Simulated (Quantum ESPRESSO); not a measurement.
# Dipole at the next field: honeycomb MgO, 1 layer

Method. Quantum ESPRESSO 7.5, LDA, GBRV ultrasoft; sawtooth field along the normal with dipole correction, ions clamped, threshold 1e-9 Ry; cell area 9.431 Å².

| field (V/Å) | dipole (e Å a cell) |
| --- | --- |
| 0 | 0.00000 |
| 0.1 | 0.01233 |
| 0.2 | 0.02471 |

To predict: What is the dipole at 0.3 V/Å, and what electrostatic thickness 4πα/A follows from the rows?

**Fit.** The slope is (0.02471 − (0.00000))/0.2 = 0.1235 e Å²/V, so 4πα/A = 180.95 × 0.1235/9.431 = 2.37 Å. Linear response gives p = 0.00000 + 0.1235 × (0.3) = 0.03706 e Å; a parabola through the three rows gives 0.03714.

**Check.** p = 0.03710 e Å. The line misses by 0.1 % of the induced dipole and the parabola by 0.1 %. The response is linear over this range.

Caveats: Electrons alone respond; local and semilocal functionals tend to overscreen.

Wall times in the study that this comes from, which may hold more runs than are used here (Quantum ESPRESSO's pw.x, SCF, LDA, MgO, 2 atoms, k-mesh 12×12×1, cutoff 40 Ry): 4 runs, 20 to 27 s each, on 2 MPI ranks of Arm Neoverse V2, shared host.
